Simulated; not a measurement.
# CSeS (built on the sites of a database entry of CSO): phonons and vibrational spectra, part 2 of 3

Aim: the vibrations of CSeS (built on the sites of a database entry of CSO), their spectra, and whether the structure is stable.

DFT PBEsol, scalar-relativistic, plane waves, PAW.

So far. Step 4 (Tight relaxation): The largest force component left is 0.36 meV/Å and the pressure is -0.001 GPa, within the tolerances set. The cell now holds 29.45 Å³/atom. The relaxed cell has a = 6.659, c = 6.901 Å (conventional setting).

The structure was built from a prototype and need not be the compound's stable phase.

## 5. Linear response at the zone centre

The zone centre comes first: it holds the modes that light can see, as far as symmetry allows. The response to a homogeneous field gives the Born charges and the dielectric tensor, and its change with displacement the Raman tensors.

Input file input.yaml:

```yaml
crystal:
  lattice:
    - [3.3296575095, 1.922377031, 2.3003501208]
    - [-3.3296575095, 1.922377031, 2.3003501208]
    - [0.0, -3.8447589472, 2.3003460382]
  atoms:
    - { symbol: C, position: [0.7698437678, 0.7698437678, 0.7698437678] }
    - { symbol: S, position: [0.5445756631, 0.5445756631, 0.5445756631] }
    - { symbol: Se, position: [1.0157805691, 1.0157805691, 1.0157805691] }
kpoints:
  mp_grid: { grid: [6, 6, 6] }
hamiltonian:
  xc: pbesol
scf:
  occupations: { method: fixed }
output:
  eigenvalues: true
phonons:
  method: dfpt
  dielectric: true
  rigid_motions: translations
  raman: true
```

The run is started by

```bash
> dft run input.yaml --threads 4 --pin off --max-ram 7168MiB --backend cpu --events-out ev --progress --plain --runs-dir out
```

Numbers of over 12 decimals in the logs are rounded to 6 here.

The program printed:

```text
[...]
Crystal: 3 atoms, lattice volume = 88.345 Å³
Basis set: ecut = 420 eV, 1723 PW (Γ), exchange–correlation on 60×60×60 points (8 copies of the dense FFT grid, shifted against one another)
Bands: 17, of which v1, the nominal top of the filled ones, is band 13 counted from 1 (12 counted from 0)
Symmetry: 6 space group operations
k-points: 68 of 216 (irreducible under 2 space group operations, time reversal used)
[...]
SCF iter   1: F=—  HF=-6553.984164 eV  |F-HF|=—  |Δ(HF+E_count)|=         —  Δρ=4.12e-3  dr2=2.63e-2  ethr=1.77e-3  ⟨swp⟩=5.0  Hψ=5422  notcnv=0  defer=136
[...]
SCF iter  10: F=-6553.979057 eV  HF=-6553.979057 eV  |F-HF|=4.37e-11  |Δ(HF+E_count)|=   1.16e-9  Δρ=1.32e-7  dr2=1.70e-11  ethr=1.00e-12  ⟨swp⟩=7.7  Hψ=7927  notcnv=0
SCF 1 converged in 10 iterations: F = -6553.979057 eV  dr2 = 1.70e-11
[...]
NSCF: frozen V_eff on 2 k-points
DFPT response loops at Γ: preconditioner auto → none (the input reference at scf.mixing.eps_inf says where Resta's filter doesn't serve); β = 0.50; Broyden in place of MSR1
── the response to a field inside a basis, on 10×10×10 k-points: an SCF that follows is theirs, and a resumed run solves both again ──
Bands: 14, of which v1, the nominal top of the filled ones, is band 13 counted from 1 (12 counted from 0)
k-points: 110 of 1000 (time reversal used)
[...]
Eigensolver: Dense (110 Hₖ)
SCF iter   1: F=—  HF=-6553.978021 eV  |F-HF|=—  |Δ(HF+E_count)|=         —  Δρ=1.18e-4  dr2=2.78e-6  ethr=1.00e-1
[...]
SCF iter   7: F=-6553.978024 eV  HF=-6553.978024 eV  |F-HF|=1.09e-11  |Δ(HF+E_count)|=  1.73e-11  Δρ=9.27e-8  dr2=6.62e-12  ethr=1.00e-12
SCF 1 converged in 7 iterations: F = -6553.978024 eV  dr2 = 6.62e-12
[...]
SCF converged after 10 iterations
Free energy (F): -6553.979057 eV
[...]
Internal energy: -6553.979057 eV  (E = F + TS)
E sigma→0 (E₀):  -6553.979057 eV
Fermi energy:    1.321326 eV
[...]
--- Band table (eV; the first three rows and the last of 68) ---
  k-point 0: bands = [... 9 lower, -1.5392, -1.5392, 0.3450, 0.3450, 4.1786, 4.1786, 5.8255, 7.1170]
  k-point 1: bands = [... 9 lower, -1.7454, -1.5570, 0.4079, 0.4486, 4.1141, 4.2526, 6.3070, 7.3615]
  k-point 2: bands = [... 9 lower, -2.0320, -1.5886, 0.3948, 0.6688, 3.9566, 4.5905, 7.3294, 7.9227]
  k-point 67: bands = [... 9 lower, -2.4134, -2.4134, 0.2639, 0.2639, 5.0705, 5.0705, 7.1519, 8.7905]
--- Phonons (Γ-DFPT): 6 representative perturbations + reference, on 68 of 216 k-points (Σ response iterations 20) ---
  k mesh reduced under 2 symmetry operations, with k and −k counted as one. Each operation leaves every solved perturbation unchanged. A smaller set is not considered because the run solves the response to a homogeneous field
  ASR residual: 1.319e-4 → 0.000e0 eV/Å²; symmetrization residual: 2.392e-6 eV/Å²
  ASR residual per site (eV/Å²): 1.32e-4 5.76e-5 3.44e-6
  Γ frequencies (cm⁻¹): 0.00 0.00 0.00 43.14 43.14 333.74 333.74 513.00 1408.52
  ε∞ (high-frequency dielectric tensor):
        2.584684     0.000000     0.000000
        0.000000     2.584684    -0.000002
        0.000000    -0.000002     5.642745
  ε⁰ (static dielectric tensor: ions relaxed, cell fixed):
        2.684257     0.000000     0.000000
        0.000000     2.684257    -0.000002
        0.000000    -0.000002     6.131061
  ε⁰ − ε∞ (ionic part):
        0.099573     0.000000     0.000000
        0.000000     0.099573    -0.000000
        0.000000    -0.000000     0.488316
  softest optical mode at Γ: 43.14 cm⁻¹; the repairs (sum rule, projections) moved no ω² at Γ by more than (1.86 cm⁻¹)²
  Born effective charges Z* (e; rows j = field, columns β = displacement):
    site 0:
        -0.45448    0.00000    0.00000
         0.00000   -0.45448   -0.00000
        -0.00000   -0.00000    4.25087
    site 1:
         0.21879   -0.00000   -0.00000
        -0.00000    0.21879    0.00000
         0.00000    0.00000   -2.45371
    site 2:
         0.23569   -0.00000   -0.00000
        -0.00000    0.23569    0.00000
         0.00000    0.00000   -1.79716
  Z* charge neutrality: 7.468e-4 e pre-enforcement
  solved inside a basis spanned on kpoints, on 10×10×10 k-points: ε∞ is read to err by 1.5e-2, Z* by 1.7e-2 e (field_mesh: kpoints solves on kpoints); Z* is corrected for what the basis lacks
  Raman tensors (in the event stream and the table raman_tensors.tsv): an entry may err by 9.3e-2 Å², one of the second-order susceptibility by 4.0e-2 pm/V (basis, points and sum rule); their sum over the sites missed zero by 5.946e-5 Å² ahead of its enforcement
  optical modes at Γ without the LO–TO term, one row a degenerate level:
      ω (cm⁻¹)  modes    IR ((D/Å)²/amu)  static Raman (Å⁴/amu)  depolarisation
         43.14      2             0.0004               190.0966           0.750
        333.74      2             0.8944                 9.8151           0.750
        513.00      1             0.0219               538.2551           0.137
       1408.52      1            39.9630                24.8581           0.175
  optical modes at Γ + LO–TO along q̂ = [1.0000, 0.0000, 0.0000]:
      ω (cm⁻¹)  modes    IR ((D/Å)²/amu)  static Raman (Å⁴/amu)  depolarisation
         43.14      1             0.0002                95.0483           0.750
         43.16      1             0.0002                95.3023           0.750
        333.74      1             0.4472                 4.9076           0.750
        339.95      1             0.4472                 2.7113           0.750
        513.00      1             0.0219               538.2551           0.137
       1408.52      1            39.9630                24.8581           0.175
  optical modes at Γ + LO–TO along q̂ = [0.0000, 1.0000, 0.0000]:
      ω (cm⁻¹)  modes    IR ((D/Å)²/amu)  static Raman (Å⁴/amu)  depolarisation
         43.14      1             0.0002                95.0483           0.750
         43.16      1             0.0002                95.3023           0.750
        333.74      1             0.4472                 4.9076           0.750
        339.95      1             0.4472                 2.7113           0.750
        513.00      1             0.0219               538.2551           0.137
       1408.52      1            39.9630                24.8581           0.175
  optical modes at Γ + LO–TO along q̂ = [0.0000, 0.0000, 1.0000]:
      ω (cm⁻¹)  modes    IR ((D/Å)²/amu)  static Raman (Å⁴/amu)  depolarisation
         43.14      2             0.0004               190.0966           0.750
        333.74      2             0.8944                 9.8151           0.750
        513.09      1             0.0181               533.9949           0.138
       1467.96      1            39.9667                15.6965           0.748
```

Wall time 3 min (4 threads of Arm Neoverse V1, shared host); peak memory 1.3 GiB.

In the SCF lines HF is the Harris–Foulkes energy and dr2 the Hartree energy of the density residual, in eV; the loop may stop once dr2 is under the threshold and the program's other checks hold. Hψ counts applications of the Hamiltonian.

Numbers from this step:

| Quantity | Value |
| --- | --- |
| sum-rule residual before enforcement | 1.32e-4 eV/Å² |
| miss of the charge sum rule | 7.47e-4 e |
| estimated error of the dielectric tensor | 0.01477 |
| estimated error of the Born charges | 0.01706 e |
| point group | 3m |
| highest optical mode at the zone centre (no LO-TO term) | 1409 cm⁻¹ |
| lowest optical zone-centre mode | 43.14 cm⁻¹ |
| mean high-frequency dielectric constant | 3.604 |
| largest Born charge (third of the trace) | 1.114 e |
| mean static dielectric constant | 3.833 |
| top of the zone-centre spectrum with the field | 1468 cm⁻¹ |

Without the LO-TO term. Patterns of degenerate modes are one choice out of their space. Modes at Γ, with each element's share of the kinetic energy:

| mode | frequency (cm⁻¹) | symmetry | C % | S % | Se % |
| --- | --- | --- | --- | --- | --- |
| 1 | 0.0 | acoustic | 10 | 26 | 64 |
| 2 | 0.0 | acoustic | 10 | 26 | 64 |
| 3 | 0.0 | acoustic | 10 | 26 | 64 |
| 4 | 43.1 | E | 2 | 65 | 33 |
| 5 | 43.1 | E | 2 | 65 | 33 |
| 6 | 333.7 | E | 88 | 9 | 3 |
| 7 | 333.7 | E | 88 | 9 | 3 |
| 8 | 513.0 | A1 | 4 | 62 | 34 |
| 9 | 1408.5 | A1 | 86 | 12 | 2 |

Displacements in mode 4 (43.1 cm⁻¹), the largest set to 1:
```
C1   0.29 -0.18  0.00
S2   1.00 -0.62  0.00
Se3 -0.45  0.28  0.00
```

Displacements in mode 8 (513.0 cm⁻¹), the largest set to 1:
```
C1   0.00  0.00  0.43
S2   0.00  0.00  1.00
Se3  0.00  0.00 -0.47
```

Optical modes at the zone centre, without and with the macroscopic field of the longitudinal modes; each column is sorted by frequency, so a row need not hold one and the same mode. Modes with and without the field, by row:

```
rank among optical modes  no field (cm⁻¹)  q along (1, 0, 0) (cm⁻¹)  q along (0, 0, 1) (cm⁻¹)
                       1             43.1                      43.1                      43.1
                       2             43.1                      43.2                      43.1
                       3            333.7                     333.7                     333.7
                       4            333.7                     339.9                     333.7
                       5              513                       513                     513.1
                       6             1408                      1408                      1468
```

Born charge (rows field, columns displacement) (e), principal values of the symmetric part by kind of site:

```csv
atom,atoms with these values,low,middle,high,mean
C1,1,-0.45,-0.45,4.25,1.11
S2,1,-2.45,0.22,0.22,-0.67
Se3,1,-1.80,0.24,0.24,-0.44
```

In full for Se3:

```
 0.24  0.00  0.00
 0.00  0.24  0.00
 0.00  0.00 -1.80
```

High-frequency dielectric tensor:

```
2.58 0.00 0.00
0.00 2.58 0.00
0.00 0.00 5.64
```

Static dielectric tensor (ions relaxed, fixed cell):

```
2.68 0.00 0.00
0.00 2.68 0.00
0.00 0.00 6.13
```

Transverse modes. Infrared lines, with heights relative to the strongest:

```
position (cm⁻¹)  label  relative intensity
             43      E                 0.0
            334      E                 2.2
            513     A1                 0.1
           1408     A1                 100
```

Activity x (w_L - w)^4 (n + 1)/w, 532 nm, 300 K; modes without the macroscopic field alone. Lines of the Raman spectrum (strongest = 100):

```csv
position (cm⁻¹),label,relative intensity
43,E,100
334,E,0.1
513,A1,4.4
1408,A1,0.1
```

Static second-order susceptibility (pm/V), twice the coefficient d of second-harmonic generation. Second order susceptibility, by row:

```
field along    xx     yy     zz    yz    xz    xy
          x     0      0      0     0  -7.4  4.87
          y  4.87  -4.87      0  -7.4     0     0
          z  -7.4   -7.4  -13.3     0     0     0
```

Before it was imposed, the acoustic sum rule was missed by 1.3e-4 eV/Å² and the charge sum rule by 7.5e-4 e. Small misses are needed for a sound result but don't prove that mesh and cutoff are converged. The lowest optical mode is real, 43.1 cm⁻¹.

[end of part 2 of 3]

[Logs are printed without paths, hosts, clocks, repeated set-up lines and the standing remarks that a program may print on its own settings, such as how far it seeks lower states.]

[Hosts, paths, dates, database ids (printed as entryN), source tags and the programs' standing remarks are cut or masked in the printed files.]
